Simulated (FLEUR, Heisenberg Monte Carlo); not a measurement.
# 1 ML Cr on Au(111), fcc site, 2 substrate layers: anisotropy, exchange couplings and Dzyaloshinskii–Moriya interaction by force theorems, part 2 of 3

Aim: the anisotropy, exchange couplings and Dzyaloshinskii–Moriya interaction of 1 ML Cr on Au(111), fcc site, 2 substrate layers from single passes in the potential of one collinear state.

FLEUR MaX-R8.1; LDA (VWN); all-electron FLAPW film, Dirac cores, scalar-relativistic bands.

So far. Step 2 (The magnetic state): After 48 cycles the largest moment stands at 3.41 μB.

## 5. Cone spirals

Level of this step: LDA (VWN); all-electron FLAPW film, Dirac cores, scalar-relativistic bands, cone spirals by the force theorem (FLEUR).

A wider cone gives larger energy differences but is a harder test of the force theorem; spirals of any q fit in this cell.

All spins tilt by 30° and precess with wavevector q. The points are the irreducible ones of a 6×6×1 mesh. The k list spirals (kpts.xml, not shown) is a Γ-centred 12×12×1 mesh.

Input file inp.xml:

```
<?xml version="1.0" encoding="UTF-8" standalone="no"?>
<fleurInput fleurInputVersion="0.39">
   <comment>
      CrAu2
   </comment>
   <calculationSetup>
      <cutoffs Kmax="3.6" Gmax="10.8" GmaxXC="10.8" numbands="0"/>
      <scfLoop itmax="1" minDistance="0.00002" maxIterBroyd="15" imix="Anderson" alpha="0.03" precondParam="0.0" spinf="2.0" sdNocoIR="T"/>
      <coreElectrons ctail="F" frcor="F" kcrel="0" coretail_lmax="0"/>
      <xcFunctional name="vwn" relativisticCorrections="F"/>
      <magnetism jspins="2" l_noco="T" l_ss="T">
         <qss>0.0 0.0 0.0</qss>
         <mtNocoParams l_mperp="F" l_mtNocoPot="F" l_relaxSQA="F" mag_mixing_scheme="0" mix_RelaxWeightOffD="1.0" l_constrained="F" mix_constr="1.0"/>
         <sourceFreeMag l_sourceFree="F" l_scaleMag="F" mag_scale="1.0"/>
      </magnetism>
      <soc l_soc="F" theta="0.0" phi="0.0" spav="F"/>
      <expertModes spex="0" secvar="F"/>
      <geometryOptimization l_f="F" forcealpha="1.0" forcemix="BFGS" epsdisp="0.00001" epsforce="0.00001"/>
      <ldaU l_linMix="F" mixParam="0.05" spinf="1.0"/>
   </calculationSetup>
   <cell>
      <bzIntegration valenceElectrons="48.0" mode="hist" fermiSmearingEnergy="0.00110248">
         <kPointListSelection listName="spirals"/>
         <xi:include xmlns:xi="http://www.w3.org/2001/XInclude" href="kpts.xml"> </xi:include>
      </bzIntegration>
      <xi:include xmlns:xi="http://www.w3.org/2001/XInclude" href="sym.xml"> </xi:include>
      <filmLattice scale="1.0" dVac="14.19" dTilda="16.69">
         <bravaisMatrixFilm>
            <row-1>    5.4384898823775831    -0.0000004318780085</row-1>
            <row-2>   -2.7192445671741967     4.7098706122907270</row-2>
         </bravaisMatrixFilm>
         <vacuumEnergyParameters vacuum="1" spinUp="-.25" spinDown="-.25"/>
         <vacuumEnergyParameters vacuum="2" spinUp="-.25" spinDown="-.25"/>
      </filmLattice>
   </cell>
   <atomSpecies>
      <species name="Gold (Au)" element="Au" atomicNumber="79">
         <mtSphere radius="2.44" gridPoints="807" logIncrement="0.017"/>
         <atomicCutoffs lmax="10" lnonsphr="8"/>
         <electronConfig flipSpins="F">
            <coreConfig>(1s1/2) (2s1/2) (2p1/2) (2p3/2) (3s1/2) (3p1/2) (3p3/2) (4s1/2) (3d3/2) (3d5/2) (4p1/2) (4p3/2) (5s1/2) (4d3/2) (4d5/2) (4f5/2) (4f7/2)</coreConfig>
            <valenceConfig>(5p1/2) (5p3/2) (6s1/2) (5d3/2) (5d5/2)</valenceConfig>
            <stateOccupation state="(6s1/2)" spinUp="0.500000" spinDown="0.500000"/>
         </electronConfig>
         <energyParameters s="6" p="6" d="5" f="5"/>
         <lo type="SCLO" l="1" n="5" eDeriv="0"/>
      </species>
      <species name="Chromium (2.501" element="Cr" atomicNumber="24">
         <mtSphere radius="2.44" gridPoints="807" logIncrement="0.015"/>
         <atomicCutoffs lmax="10" lnonsphr="8"/>
         <electronConfig flipSpins="F">
            <coreConfig>(1s1/2) (2s1/2) (2p1/2) (2p3/2)</coreConfig>
            <valenceConfig>(3s1/2) (3p1/2) (3p3/2) (4s1/2) (3d3/2) (3d5/2)</valenceConfig>
            <stateOccupation state="(4s1/2)" spinUp="0.5" spinDown="0.5"/>
            <stateOccupation state="(3d3/2)" spinUp="1.0" spinDown="1.0"/>
            <stateOccupation state="(3d5/2)" spinUp="2.7505" spinDown="0.2495"/>
         </electronConfig>
         <energyParameters s="4" p="4" d="3" f="4"/>
         <lo type="SCLO" l="0" n="3" eDeriv="0"/>
         <lo type="SCLO" l="1" n="3" eDeriv="0"/>
      </species>
   </atomSpecies>
   <atomGroups>
      <atomGroup species="Gold (Au)">
         <filmPos label="                   1">.0000000000 .0000000000 -4.2537924843</filmPos>
         <force calculate="T" relaxXYZ="TTT"/>
         <nocoParams  alpha="0.0" beta="0.5235988"/>
      </atomGroup>
      <atomGroup species="Gold (Au)">
         <filmPos label="                   2">-1.000/3.000 1.000/3.000 .1867412908</filmPos>
         <force calculate="T" relaxXYZ="TTT"/>
         <nocoParams  alpha="0.0" beta="0.5235988"/>
      </atomGroup>
      <atomGroup species="Chromium (2.501">
         <filmPos label="                   3">1.000/3.000 -1.000/3.000 4.2537924843</filmPos>
         <force calculate="T" relaxXYZ="TTT"/>
         <nocoParams  alpha="0.0" beta="0.5235988"/>
      </atomGroup>
   </atomGroups>
   <output dos="F" band="F" slice="F">
      <bandDOS minEnergy="-.5*Htr" maxEnergy="0.5*Htr" sigma="0.015" storeEVData="T"/>
      <plotting iplot="0" polar="F">
         <plot TwoD="T" vec1="  1.0  0.0  0.0" vec2="  0.0  1.0  0.0" vec3="  0.0  0.0  1.0" zero="  0.0  0.0 -0.5" file="plot"/>
      </plotting>
      <moessbauerParams electricFieldGradient="F" isomerShift="F" coreHyperfine="F" valenceHyperfine="F"/>
   </output>
   <forceTheorem>
      <spinSpiralDispersion>
         <q>0.00000000 0.00000000 0.00000000</q>
         <q>0.00000000 0.16666667 0.00000000</q>
         <q>0.00000000 0.33333333 0.00000000</q>
         <q>0.00000000 0.50000000 0.00000000</q>
         <q>0.16666667 0.16666667 0.00000000</q>
         <q>0.16666667 0.33333333 0.00000000</q>
         <q>0.33333333 0.33333333 0.00000000</q>
      </spinSpiralDispersion>
   </forceTheorem>
</fleurInput>
```

Command:

```sh
$ OMP_NUM_THREADS=1 mpirun -n 4 fleur_MPI -warn_only > fleur.log
```

What it wrote:

```text
[banner, memory and clock lines left out]
Welcome to FLEUR        (www.flapw.de)
      MaX-Release 8.1          (www.max-centre.eu)
 qss = 0 ; not a spin-spiral!

 ========== k-point set info ==========
 Selected k-point list: spirals
 k-point list type: mesh
 0 x 0 x 0
 Number of k points: 144

 [... set-up left out ...]
 ********************************************************************
 Run finished successfully
 Stop message:
   Forcetheorem:SpinSpiralDispersion
 ********************************************************************

--- out.xml (force theorem) ---
<Forcetheorem_SSDISP qvectors="7" units="Htr">
            <Entry q="1" ev-sum="-51.3165551"/>
            <Entry q="2" ev-sum="-51.3172530"/>
            <Entry q="3" ev-sum="-51.3196953"/>
            <Entry q="4" ev-sum="-51.3210397"/>
            <Entry q="5" ev-sum="-51.3188010"/>
            <Entry q="6" ev-sum="-51.3207069"/>
            <Entry q="7" ev-sum="-51.3210563"/>
         </Forcetheorem_SSDISP>
```

Run time: 2.9 min. Hardware: 4 MPI ranks of Arm Neoverse V1, shared host; peak memory 0.85 GiB; 12 min of CPU time.

Spiral energies, by row:

```tsv
q1	q2	q3	band energy less that at q = 0 (meV a cell)
0	0	0	0
0	0.1667	0	-18.99
0	0.3333	0	-85.45
0	0.5	0	-122
0.1667	0.1667	0	-61.11
0.1667	0.3333	0	-113
0.3333	0.3333	0	-122.5
```

## 6. The spin model

Energy differences over sin² of the cone give J(q); symmetry fills the mesh, and a Fourier sum gives the pairs.

Table of the J, nearest shells first. Convention: E = -sum over ordered pairs of J e_i.e_j, unit vectors; induced moments turn with the spiral.

```tsv
from	to	distance (Å)	count	J (meV)
Cr3	Cr	2.88	6	-62.1
Cr3	Cr	4.98	6	-1.19
Cr3	Cr	5.76	6	6.70
Cr3	Cr	7.61	12	0.508
```

Pairs that symmetry makes alike are averaged. Farther pairs are folded with their periodic images: they enter the temperatures but not the table.

Derived from these couplings:

```
distance up to which pairs are told from their periodic images                      : 8.634 Å
largest imaginary part left by the Fourier sum                                      : 5.05e-14 meV
wavevector of the mean-field order                                                  : 0.3333, 0.3333, 0 reciprocal lattice
energy of the cheapest spiral on the q mesh, over sin² of its cone, a magnetic atom : -489.9 meV
its wavevector                                                                      : 0.3333, 0.3333, 0 reciprocal lattice
ordering temperature, mean field                                                    : 1246 K
```

## 7. Finite temperature

Classical unit spins on 24×24×1 cells (576 spins), 42 couplings a spin. Heat-bath moves, cooled from random spins, 300 sweeps to settle and 800 measured at each temperature, averaged over 4 runs.

The job ended after 6.2 s (4 threads; 25 s of CPU time).

```tsv
T (K)	net moment	heat capacity (k_B a spin)
187	0.01	1.05
249	0.01	4.48
311	0.01	1.02
374	0.01	0.86
436	0.01	0.81
498	0.01	0.77
561	0.01	0.72
623	0.02	0.68
685	0.02	0.58
747	0.02	0.54
810	0.02	0.55
872	0.02	0.48
934	0.02	0.50
997	0.02	0.45
1059	0.02	0.43
1121	0.02	0.42
1184	0.02	0.39
1246	0.02	0.38
1308	0.02	0.35
```

The cooled spins do not end in the run's own pattern, so only the heat capacity marks where order grows.

## 8. Chiral energy of spirals

Without an inversion centre the two senses of rotation can differ in energy; q and −q test that.

Flat spirals are solved without spin–orbit coupling, which is then added to first order for three rotation axes. The k list dmi (kpts.xml, not shown) is a Γ-centred 20×20×1 mesh.

Changes to inp.xml since step 5:

```diff
@@ -15,3 +15,3 @@
       </magnetism>
-      <soc l_soc="F" theta="0.0" phi="0.0" spav="F"/>
+      <soc l_soc="F" theta="0.0" phi="0.0" spav="T"/>
       <expertModes spex="0" secvar="F"/>
@@ -22,3 +22,3 @@
       <bzIntegration valenceElectrons="48.0" mode="hist" fermiSmearingEnergy="0.00110248">
-         <kPointListSelection listName="spirals"/>
+         <kPointListSelection listName="dmi"/>
          <xi:include xmlns:xi="http://www.w3.org/2001/XInclude" href="kpts.xml"> </xi:include>
@@ -66,3 +66,3 @@
          <force calculate="T" relaxXYZ="TTT"/>
-         <nocoParams  alpha="0.0" beta="0.5235988"/>
+         <nocoParams  alpha="0.0" beta="1.5707963"/>
       </atomGroup>
@@ -71,3 +71,3 @@
          <force calculate="T" relaxXYZ="TTT"/>
-         <nocoParams  alpha="0.0" beta="0.5235988"/>
+         <nocoParams  alpha="0.0" beta="1.5707963"/>
       </atomGroup>
@@ -76,3 +76,3 @@
          <force calculate="T" relaxXYZ="TTT"/>
-         <nocoParams  alpha="0.0" beta="0.5235988"/>
+         <nocoParams  alpha="0.0" beta="1.5707963"/>
       </atomGroup>
@@ -87,11 +87,13 @@
    <forceTheorem>
-      <spinSpiralDispersion>
+      <DMI theta="0.0 1.5707963 1.5707963" phi="0.0 0.0 1.5707963">
+      <qVectors>
          <q>0.00000000 0.00000000 0.00000000</q>
-         <q>0.00000000 0.16666667 0.00000000</q>
-         <q>0.00000000 0.33333333 0.00000000</q>
-         <q>0.00000000 0.50000000 0.00000000</q>
-         <q>0.16666667 0.16666667 0.00000000</q>
-         <q>0.16666667 0.33333333 0.00000000</q>
-         <q>0.33333333 0.33333333 0.00000000</q>
-      </spinSpiralDispersion>
+         <q>0.25000002 0.00000004 0.00000000</q>
+         <q>-0.25000002 -0.00000004 -0.00000000</q>
+         <q>0.50000003 0.00000007 0.00000000</q>
+         <q>0.41666669 0.16666673 0.00000000</q>
+         <q>0.33333336 0.33333338 0.00000000</q>
+         <q>0.16666668 0.16666669 0.00000000</q>
+      </qVectors>
+      </DMI>
    </forceTheorem>
```

What it wrote:

```text
[banner, memory and clock lines left out]
Welcome to FLEUR        (www.flapw.de)
      MaX-Release 8.1          (www.max-centre.eu)
 qss = 0 ; not a spin-spiral!

 ========== k-point set info ==========
 Selected k-point list: dmi
 k-point list type: mesh
 0 x 0 x 0
 Number of k points: 400

 [... set-up left out ...]
 ********************************************************************
 Run finished successfully
 Stop message:
   Forcetheorem DMI
 ********************************************************************

--- out.xml (force theorem) ---
<Forcetheorem_DMI qPoints="7" ef="1" Angles="3" units="Htr">
            <Entry q="1" ef-shift="0.00000" ev-sum="-51.31103566"/>
            <allAtoms q="1" ef-shift="0.00000" theta="0.00000000" phi="3.14159265" H_so="0.00000000"/>
            <allAtoms q="1" ef-shift="0.00000" theta="-1.57079630" phi="3.14159265" H_so="0.00000000"/>
            <allAtoms q="1" ef-shift="0.00000" theta="-1.57079630" phi="4.71238895" H_so="0.00000000"/>
            <Entry q="2" ef-shift="0.00000" ev-sum="-51.31803907"/>
            <allAtoms q="2" ef-shift="0.00000" theta="0.00000000" phi="3.14159265" H_so="0.00000000"/>
            <allAtoms q="2" ef-shift="0.00000" theta="-1.57079630" phi="3.14159265" H_so="0.00003392"/>
            <allAtoms q="2" ef-shift="0.00000" theta="-1.57079630" phi="4.71238895" H_so="-0.00005875"/>
            <Entry q="3" ef-shift="0.00000" ev-sum="-51.31803907"/>
            <allAtoms q="3" ef-shift="0.00000" theta="0.00000000" phi="3.14159265" H_so="0.00000000"/>
            <allAtoms q="3" ef-shift="0.00000" theta="-1.57079630" phi="3.14159265" H_so="-0.00003392"/>
            <allAtoms q="3" ef-shift="0.00000" theta="-1.57079630" phi="4.71238895" H_so="0.00005875"/>
            <Entry q="4" ef-shift="0.00000" ev-sum="-51.32529621"/>
            <allAtoms q="4" ef-shift="0.00000" theta="0.00000000" phi="3.14159265" H_so="0.00000000"/>
            <allAtoms q="4" ef-shift="0.00000" theta="-1.57079630" phi="3.14159265" H_so="0.00000000"/>
            <allAtoms q="4" ef-shift="0.00000" theta="-1.57079630" phi="4.71238895" H_so="0.00000001"/>
            <Entry q="5" ef-shift="0.00000" ev-sum="-51.32611518"/>
            <allAtoms q="5" ef-shift="0.00000" theta="0.00000000" phi="3.14159265" H_so="-0.00000555"/>
            <allAtoms q="5" ef-shift="0.00000" theta="-1.57079630" phi="3.14159265" H_so="-0.00002726"/>
            <allAtoms q="5" ef-shift="0.00000" theta="-1.57079630" phi="4.71238895" H_so="-0.00001536"/>
            <Entry q="6" ef-shift="0.00000" ev-sum="-51.32704774"/>
            <allAtoms q="6" ef-shift="0.00000" theta="0.00000000" phi="3.14159265" H_so="-0.00000158"/>
            <allAtoms q="6" ef-shift="0.00000" theta="-1.57079630" phi="3.14159265" H_so="-0.00000077"/>
            <allAtoms q="6" ef-shift="0.00000" theta="-1.57079630" phi="4.71238895" H_so="0.00000044"/>
            <Entry q="7" ef-shift="0.00000" ev-sum="-51.32008030"/>
            <allAtoms q="7" ef-shift="0.00000" theta="0.00000000" phi="3.14159265" H_so="-0.00003754"/>
            <allAtoms q="7" ef-shift="0.00000" theta="-1.57079630" phi="3.14159265" H_so="-0.00001801"/>
            <allAtoms q="7" ef-shift="0.00000" theta="-1.57079630" phi="4.71238895" H_so="0.00001040"/>
         </Forcetheorem_DMI>
```

Run time: 8.5 min. Hardware: 4 MPI ranks; peak memory 1.3 GiB; 34 min of CPU time.

First order in the spin-orbit coupling, flat spirals. Spin orbit energy of spirals, by row:

```tsv
q1	q2	q3	qx (Å⁻¹)	qy	qz	rotation axis z (meV a cell)	axis x	axis y
0	0	0	0	0	0	0	0	0
0.25	0	0	0.5458	0.3151	0	0	0.923	-1.599
-0.25	0	0	-0.5458	-0.3151	0	0	-0.923	1.599
0.5	0	0	1.092	0.6302	0	0	0	2.72e-4
0.4167	0.1667	0	0.9097	0.9454	0	-0.151	-0.7418	-0.418
0.3333	0.3333	0	0.7277	1.26	0	-0.04299	-0.02095	0.01197
0.1667	0.1667	0	0.3639	0.6302	0	-1.022	-0.4901	0.283
```

Parts of the atoms at the smallest wavevector:

```tsv
atom	rotation axis z (meV)	axis x	axis y
Au1	0	-0.5089	0.8811
Au2	0	1.85	-3.204
Cr3	0	-0.418	0.7238
```

[end of part 2 of 3]

[Logs and program files are shortened in this print: banners, set-up blocks, solver, clock and traceback lines can be left out without a mark of their own.]

[Logs are printed without paths, hosts, clocks, repeated set-up lines and the standing remarks that a program may print on its own settings, such as how far it seeks lower states.]

[Hosts, paths, dates, database ids (printed as entryN), source tags and the programs' standing remarks are cut or masked in the printed files.]

[Where a cell is said to come from a database of computed structures, the database is the Materials Project.]
